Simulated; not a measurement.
## Supercells of Σ11 (332)[1-10] symmetric tilt boundary in Li (160 atoms): plane waves and support functions

The cell holds 160 atoms: 160 Li. Its edges and angles: a = 9.928 Å, b = 11.641 Å, c = 33.127 Å, α = 90.0°, β = 90.0°, γ = 90.0°. It derives from Li (bcc). bcc Li (a = 3.51 A); two grains mirrored in (332), tilt axis [1-10], misorientation 129.52 deg; 2 x 2 boundary periods, 1 lattice periods a grain, two boundaries a cell, upper grain shifted by [0.214, 0.403] of the boundary cell and opened by 0.1 A, one atom of each pair nearer than 2.493 A removed; not relaxed, displaced by a Gaussian of 0.02 A. Regions: lower grain, 88 atoms (88 Li); upper grain, 72 atoms (72 Li). The structure's axis is c.

| Quantity | Value |
| --- | --- |
| method | Kohn-Sham DFT, revPBE, PAW (set soft_2), plane waves (and 1 further level or step) |
| program | unnamed code |
| settings of one run | cutoff 420 eV, 4×3×1 k-mesh, cold occupations, smearing width 0.15 eV, threads 6, outputs asked (dos, eigenvalues, forces, populations, stress), repeats 1×1×1, PAW set soft 2 |
| cost | 9 runs, 2.7 min in all on 1 × NVIDIA H100 80GB HBM3 with 6 threads of AMD EPYC 7R13 (Zen 3), shared host (the runs of this entry) |
| notes | Each time is a single run, so ratios and crossover are rough. The bases also began from different starting densities. 79 levels are partly filled, by over 2 % (on the run’s k-points), as in a metal. The host structure and its lattice constant were typed by rule, without a check against the phase diagram. |
| free energy per atom | -205.2054 eV/atom |
| density | 0.4816 g/cm³ |
| pressure | -0.6499 GPa |
| r.m.s. force component | 0.07636 eV/Å |
| wall time of the 9 DFT runs | 2.7 min |

Repeating the cell at Γ samples more k-points: in plane waves the energy difference from the dense mesh goes from -31.3 meV/atom at 160 atoms to 0.404 at 640, and the force difference from 29 to 9.5 meV/Å. With plane waves, the time grows as the 1.4 power of the atom count between the two largest sizes, 320 and 640 atoms. The smaller run is short enough for fixed overheads to flatten this slope.

[Hosts, paths, dates, database ids (printed as entryN), source tags and the programs' standing remarks are cut or masked in the printed files.]
